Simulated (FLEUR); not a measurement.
# Collinear magnetic orders of Mn3CuN with FLEUR

Does Mn3CuN prefer parallel or opposed moments?

Method: PBEsol; all-electron FLAPW, Dirac cores, scalar-relativistic bands, in FLEUR MaX-R8.1.

### Step 1. Starting point

It takes space group Pm-3m (No. 221, cubic). The conventional cell has a = 3.829 Å, b = 3.829 Å, c = 3.829 Å, α = 90.00°, β = 90.00°, γ = 90.00°. Nearest to Mn lie 2 N at 1.91 Å. Nearest to Cu lie 12 Mn at 2.71 Å. Nearest to N lie 6 Mn at 1.91 Å. Farther neighbours and most contacts between anions are not listed.

Structure file:

```xyz
5
Lattice="3.8288 0.0000 0.0000 0.0000 3.8288 0.0000 0.0000 0.0000 3.8288" Properties=species:S:1:pos:R:3 pbc="T T T"
Mn    0.0000    1.9144    1.9144
Mn    1.9144    1.9144    0.0000
Mn    1.9144    0.0000    1.9144
Cu    0.0000    0.0000    0.0000
N     1.9144    1.9144    1.9144
```

The settings of this session are cheaper than careful work needs (see the inputs), so it shows what such settings give, not the properties of the crystal.

The cell comes from a database of computed structures and need not be the stable phase.

### Step 2. Order 1, typed as ferro +++

The parallel start is the test of whether parallel moments hold.

inpgen writes inp.xml from crystal.txt; cutoffs, mixing, functional, smearing and local orbitals are then set in the file. The k list default-1 (kpts.xml, not shown) is a Γ-centred 8×8×8 mesh; where the ranks do not divide the number of points, some are split in two of half the weight.

inp.xml reads:

```
<?xml version="1.0" encoding="UTF-8" standalone="no"?>
<fleurInput fleurInputVersion="0.39">
   <comment>
      Mn3CuN
   </comment>
   <calculationSetup>
      <cutoffs Kmax="3.08" Gmax="9.2" GmaxXC="9.2" numbands="0"/>
      <scfLoop itmax="90" minDistance="0.00002" maxIterBroyd="15" imix="Anderson" alpha="0.05" precondParam="0.0" spinf="2.0" sdNocoIR="T"/>
      <coreElectrons ctail="T" frcor="F" kcrel="1" coretail_lmax="0"/>
      <xcFunctional name="PBEs" relativisticCorrections="F"/>
      <magnetism jspins="2"/>
      <soc l_soc="F" theta="0.0" phi="0.0" spav="F"/>
      <expertModes spex="0" secvar="F"/>
      <geometryOptimization l_f="F" forcealpha="1.0" forcemix="BFGS" epsdisp="0.00001" epsforce="0.00001"/>
      <ldaU l_linMix="F" mixParam="0.05" spinf="1.0"/>
   </calculationSetup>
   <cell>
      <bzIntegration valenceElectrons="61.0" mode="gauss" fermiSmearingEnergy="0.00183747">
         <kPointListSelection listName="default-1"/>
         <xi:include xmlns:xi="http://www.w3.org/2001/XInclude" href="kpts.xml"> </xi:include>
      </bzIntegration>
      <xi:include xmlns:xi="http://www.w3.org/2001/XInclude" href="sym.xml"> </xi:include>
      <bulkLattice scale="1.0">
         <bravaisMatrix>
            <row-1>    7.2354722029963359     0.0000000000000000     0.0000000000000000</row-1>
            <row-2>    0.0000000000000000     7.2354722029963359     0.0000000000000000</row-2>
            <row-3>    0.0000000000000000     0.0000000000000000     7.2354722029963359</row-3>
         </bravaisMatrix>
      </bulkLattice>
   </cell>
   <atomSpecies>
      <species name="Manganese 3.501" element="Mn" atomicNumber="25">
         <mtSphere radius="2.25" gridPoints="745" logIncrement="0.016"/>
         <atomicCutoffs lmax="8" lnonsphr="6"/>
         <electronConfig flipSpins="F">
            <coreConfig>(1s1/2) (2s1/2) (2p1/2) (2p3/2)</coreConfig>
            <valenceConfig>(3s1/2) (3p1/2) (3p3/2) (4s1/2) (3d3/2) (3d5/2)</valenceConfig>
            <stateOccupation state="(3d3/2)" spinUp="1.2505" spinDown="0.7495"/>
            <stateOccupation state="(3d5/2)" spinUp="3.0" spinDown="0.0"/>
         </electronConfig>
         <energyParameters s="4" p="4" d="3" f="4"/>
         <lo type="SCLO" l="0" n="3" eDeriv="0"/>
         <lo type="SCLO" l="1" n="3" eDeriv="0"/>
      </species>
      <species name="Copper (Cu)" element="Cu" atomicNumber="29">
         <mtSphere radius="2.73" gridPoints="903" logIncrement="0.014"/>
         <atomicCutoffs lmax="10" lnonsphr="8"/>
         <electronConfig flipSpins="F">
            <coreConfig>(1s1/2) (2s1/2) (2p1/2) (2p3/2) (3s1/2) (3p1/2) (3p3/2)</coreConfig>
            <valenceConfig>(4s1/2) (3d3/2) (3d5/2)</valenceConfig>
            <stateOccupation state="(4s1/2)" spinUp="0.500000" spinDown="0.500000"/>
         </electronConfig>
         <energyParameters s="4" p="4" d="3" f="4"/>
      </species>
      <species name="Nitrogen (N)" element="N" atomicNumber="7">
         <mtSphere radius="1.27" gridPoints="421" logIncrement="0.024"/>
         <atomicCutoffs lmax="6" lnonsphr="4"/>
         <electronConfig flipSpins="F">
            <coreConfig>(1s1/2)</coreConfig>
            <valenceConfig>(2s1/2) (2p1/2) (2p3/2)</valenceConfig>
            <stateOccupation state="(2p1/2)" spinUp="0.500000" spinDown="0.500000"/>
            <stateOccupation state="(2p3/2)" spinUp="1.000000" spinDown="1.000000"/>
         </electronConfig>
         <energyParameters s="2" p="2" d="3" f="4"/>
      </species>
   </atomSpecies>
   <atomGroups>
      <atomGroup species="Manganese 3.501">
         <relPos label="                   1">.0000000000 1.000/2.000 1.000/2.000</relPos>
         <relPos label="                   2">1.000/2.000 1.000/2.000 .0000000000</relPos>
         <relPos label="                   3">1.000/2.000 .0000000000 1.000/2.000</relPos>
         <force calculate="T" relaxXYZ="TTT"/>
      </atomGroup>
      <atomGroup species="Copper (Cu)">
         <relPos label="                   4">.0000000000 .0000000000 .0000000000</relPos>
         <force calculate="T" relaxXYZ="TTT"/>
      </atomGroup>
      <atomGroup species="Nitrogen (N)">
         <relPos label="                   5">1.000/2.000 1.000/2.000 1.000/2.000</relPos>
         <force calculate="T" relaxXYZ="TTT"/>
      </atomGroup>
   </atomGroups>
   <output dos="F" band="F" slice="F">
      <bandDOS minEnergy="-.5*Htr" maxEnergy="0.5*Htr" sigma="0.015" storeEVData="T"/>
      <plotting iplot="0" polar="F">
         <plot TwoD="T" vec1="  1.0  0.0  0.0" vec2="  0.0  1.0  0.0" vec3="  0.0  0.0  1.0" zero="  0.0  0.0  0.0" file="plot"/>
      </plotting>
      <moessbauerParams electricFieldGradient="F" isomerShift="F" coreHyperfine="F" valenceHyperfine="F"/>
   </output>
</fleurInput>
```

crystal.txt reads:

```
Mn3CuN
&input film=F cartesian=F /
3.82884700000  0.00000000000  0.00000000000
0.00000000000  3.82884700000  0.00000000000
0.00000000000  0.00000000000  3.82884700000
1.8897261246
1.0 1.0 1.0

5
25 0.00000000000  0.50000000000  0.50000000000 : 3.501
25 0.50000000000  0.50000000000  0.00000000000 : 3.501
25 0.50000000000  0.00000000000  0.50000000000 : 3.501
29 0.00000000000  0.00000000000  0.00000000000
7 0.50000000000  0.50000000000  0.50000000000

&kpt div1=8 div2=8 div3=8 gamma=T /
```

Started as:

```console
$ OMP_NUM_THREADS=1 inpgen -f crystal.txt > inpgen.log  # inp.xml is then edited as shown
$ OMP_NUM_THREADS=1 mpirun -n 4 fleur_MPI > fleur.log
```

Output:

```text
Welcome to FLEUR        (www.flapw.de)
      MaX-Release 8.1          (www.max-centre.eu)

 ========== k-point set info ==========
 Selected k-point list: default-1
 k-point list type: mesh
 0 x 0 x 0
 Number of k points: 36

 ------------Calculation Setup---------------------------
 Number of MPI-tasks      :            4
 Number of PE/node        :            4
 Number of OMP-threads    :            1
 k-points in parallel     :            4
 pe's per k-point         :            1
 No of k-point loops      :            9
 Eigenvalue solver        :       lapack
 Number of basis functions:          226
 Approximate size of matrices (H+S) per k-point:         0.001 GB
 --------------------------------------------------------
 [... lines of the core solver left out ...]
 Iteration:     1   Distance:     128.80484961 me/bohr^3
 [... lines of the core solver left out ...]
 Iteration:     2   Distance:      30.50917055 me/bohr^3
 [... lines of the core solver left out ...]
 Iteration:     3   Distance:      24.94316761 me/bohr^3
 [... lines of the core solver left out ...]
 Iteration:     4   Distance:      17.17428410 me/bohr^3
 [... lines of the core solver left out ...]
[... rest left out ...]

--- out.xml (last complete iteration) ---
<iteration numberForCurrentRun="   37" overallNumber="   37">
         <energyParameters units="Htr">
            <atomicEP atomType="1" spin="1" branch="4s" branchLowest="-2.62" branchHighest="2.09" value="0.1305819891"/>
            <atomicEP atomType="1" spin="1" branch="4p" branchLowest="-1.45" branchHighest="2.66" value="0.2553001053"/>
            <atomicEP atomType="1" spin="1" branch="3d" branchLowest="-9.99" branchHighest="0.41" value="0.2310606534"/>
            <atomicEP atomType="1" spin="1" branch="4f" branchLowest="-9.99" branchHighest="3.51" value="0.5609032287"/>
            <loAtomicEP atomType="1" spin="1" branch="3s" branchLowest="-26.77" branchHighest="-2.62" value="-2.6316979036"/>
            <loAtomicEP atomType="1" spin="1" branch="3p" branchLowest="-22.60" branchHighest="-1.45" value="-1.4877235389"/>
            <atomicEP atomType="2" spin="1" branch="4s" branchLowest="-3.81" branchHighest="0.92" value="0.2078486521"/>
            <atomicEP atomType="2" spin="1" branch="4p" branchLowest="-2.24" branchHighest="1.41" value="0.3595519759"/>
            <atomicEP atomType="2" spin="1" branch="3d" branchLowest="-9.99" branchHighest="0.26" value="0.2256547098"/>
            <atomicEP atomType="2" spin="1" branch="4f" branchLowest="-9.99" branchHighest="2.80" value="0.6859667387"/>
            <atomicEP atomType="3" spin="1" branch="2s" branchLowest="-13.77" branchHighest="2.13" value="-0.5922822916"/>
            <atomicEP atomType="3" spin="1" branch="2p" branchLowest="-9.99" branchHighest="1.89" value="-0.3278543337"/>
            <atomicEP atomType="3" spin="1" branch="3d" branchLowest="-9.99" branchHighest="7.33" value="-0.1114805775"/>
            <atomicEP atomType="3" spin="1" branch="4f" branchLowest="-9.99" branchHighest="12.70" value="0.0482673423"/>
            <atomicEP atomType="1" spin="2" branch="4s" branchLowest="-2.52" branchHighest="2.16" value="0.1537314196"/>
            <atomicEP atomType="1" spin="2" branch="4p" branchLowest="-1.36" branchHighest="2.73" value="0.2752078694"/>
            <atomicEP atomType="1" spin="2" branch="3d" branchLowest="-9.99" branchHighest="0.50" value="0.2977075690"/>
            <atomicEP atomType="1" spin="2" branch="4f" branchLowest="-9.99" branchHighest="3.59" value="0.5781705942"/>
            <loAtomicEP atomType="1" spin="2" branch="3s" branchLowest="-26.73" branchHighest="-2.52" value="-2.5385293930"/>
            <loAtomicEP atomType="1" spin="2" branch="3p" branchLowest="-22.57" branchHighest="-1.36" value="-1.3964298303"/>
            <atomicEP atomType="2" spin="2" branch="4s" branchLowest="-3.79" branchHighest="0.92" value="0.1945076699"/>
            <atomicEP atomType="2" spin="2" branch="4p" branchLowest="-2.23" branchHighest="1.40" value="0.3448326870"/>
            <atomicEP atomType="2" spin="2" branch="3d" branchLowest="-9.99" branchHighest="0.27" value="0.2326147162"/>
            <atomicEP atomType="2" spin="2" branch="4f" branchLowest="-9.99" branchHighest="2.79" value="0.6706991889"/>
            <atomicEP atomType="3" spin="2" branch="2s" branchLowest="-13.78" branchHighest="2.12" value="-0.6019766835"/>
            <atomicEP atomType="3" spin="2" branch="2p" branchLowest="-9.99" branchHighest="1.88" value="-0.3372297030"/>
            <atomicEP atomType="3" spin="2" branch="3d" branchLowest="-9.99" branchHighest="7.32" value="-0.1206970848"/>
            <atomicEP atomType="3" spin="2" branch="4f" branchLowest="-9.99" branchHighest="12.69" value="0.0390486895"/>
         </energyParameters>
         <FermiEnergy value="0.3234631767" units="Htr"/>
         <valenceDensity>
            <mtCharges spin="1">
               <mtCharge atomType="1" total="8.0286798" s="1.1400506" p="3.1606977" d="3.6937596" f="0.0228640"/>
               <mtCharge atomType="2" total="5.5967493" s="0.3383795" p="0.3377053" d="4.8757788" f="0.0294161"/>
               <mtCharge atomType="3" total="1.2304215" s="0.4791240" p="0.7421109" d="0.0078225" f="0.0011276"/>
            </mtCharges>
            <mtCharges spin="2">
               <mtCharge atomType="1" total="5.6910448" s="1.1352189" p="3.1587189" d="1.3632998" f="0.0219122"/>
               <mtCharge atomType="2" total="5.4927870" s="0.3978364" p="0.4360522" d="4.6343752" f="0.0166914"/>
               <mtCharge atomType="3" total="1.3088449" s="0.4862316" p="0.8166205" d="0.0053151" f="0.0005733"/>
            </mtCharges>
            <spinDependentCharge spin="1" total="34.0713915" interstitial="3.1581814" mtSpheres="30.9132101"/>
            <spinDependentCharge spin="2" total="26.9286085" interstitial="3.0538421" mtSpheres="23.8747664"/>
            <totalCharge value="61.0000000222"/>
         </valenceDensity>
         <allElectronCharges>
            <spinDependentCharge spin="1" total="59.0714048" interstitial="3.1584449" mtSpheres="55.9129599"/>
            <spinDependentCharge spin="2" total="51.9285952" interstitial="3.0541180" mtSpheres="48.8744772"/>
            <totalCharge value="111.0000000016"/>
         </allElectronCharges>
         <magneticMomentsInMTSpheres units="muBohr">
            <globalMagMoment atomType="1" vec="0.00000   0.00000   2.33764"/>
            <localMagMoment atomType="1" vec="0.00000   0.00000   2.33764"/>
            <globalMagMoment atomType="2" vec="0.00000   0.00000   0.10398"/>
            <localMagMoment atomType="2" vec="0.00000   0.00000   0.10398"/>
            <globalMagMoment atomType="3" vec="0.00000   0.00000  -0.07842"/>
            <localMagMoment atomType="3" vec="0.00000   0.00000  -0.07842"/>
         </magneticMomentsInMTSpheres>
         <moessbauerParams unitsHFF="kG" unitsIS="e/bohr^3" unitsEFG="Htr/bohr^2">
         </moessbauerParams>
         <totalEnergy value="    -5180.6336446208" units="Htr">
            <sumOfEigenvalues value="    -2988.7337941737">
               <coreElectrons value="-2954.0267569156"/>
               <valenceElectrons value="-34.7070372581"/>
            </sumOfEigenvalues>
            <densityCoulombPotentialIntegral value="-7943.7176346714"/>
            <densityEffectivePotentialIntegral value="-8240.1167203598"/>
            <chargeDenXCDenIntegral value="-226.3447443181"/>
            <FockExchangeEnergyValence value="0.0000000000"/>
            <FockExchangeEnergyCore value="0.0000000000"/>
            <atomTypeDependentContributions atomType="1">
               <electronNucleiInteractionDifferentMTs value="4138.3367274482"/>
               <MadelungTerm value="-31.0134928499"/>
            </atomTypeDependentContributions>
            <atomTypeDependentContributions atomType="2">
               <electronNucleiInteractionDifferentMTs value="1994.6096017598"/>
               <MadelungTerm value="-5.0062292445"/>
            </atomTypeDependentContributions>
            <atomTypeDependentContributions atomType="3">
               <electronNucleiInteractionDifferentMTs value="58.6207973813"/>
               <MadelungTerm value="-6.2261604693"/>
            </atomTypeDependentContributions>
            <tkbTimesEntropy value="0.0000000000"/>
            <freeEnergy value="-5180.6336446208"/>
            <extrapolationTo0K value="-5180.6336446208"/>
         </totalEnergy>
         <densityConvergence units="me/bohr^3">
            <chargeDensity spin="1" distance="0.0000038054"/>
            <chargeDensity spin="2" distance="0.0000126705"/>
            <overallChargeDensity distance="0.0000155498"/>
            <spinDensity distance="0.0000104042"/>
         </densityConvergence>
      </iteration>
```

It took 32 s on 4 MPI ranks of Intel Xeon Platinum 8488C (Sapphire Rapids), shared host; peak memory 0.3 GiB.

Spin moment in the muffin-tin sphere by atom:

```csv
atom,spin moment in the muffin-tin sphere (μB)
Mn1,2.34
Mn2,2.34
Mn3,2.34
Cu4,0.10
N5,-0.08
```

Numbers from this step:

```yaml
free_energy: -140972.2231 eV
program_s_band_gap_on_this_mesh_in_a_metal_only_a_level_spacing: 0 eV
magnetization: 7.143 μB
final_state: ferromagnetic, with opposed induced moments
```

After 37 cycles the largest moment stands at 2.34 μB.

[end of part 1 of 2]

[Logs and program files are shortened in this print: banners, set-up blocks, solver, clock and traceback lines can be left out without a mark of their own.]

[Logs are printed without paths, hosts, clocks, repeated set-up lines and the standing remarks that a program may print on its own settings, such as how far it seeks lower states.]

[Hosts, paths, dates, database ids (printed as entryN), source tags and the programs' standing remarks are cut or masked in the printed files.]

[Where a cell is said to come from a database of computed structures, the database is the Materials Project.]
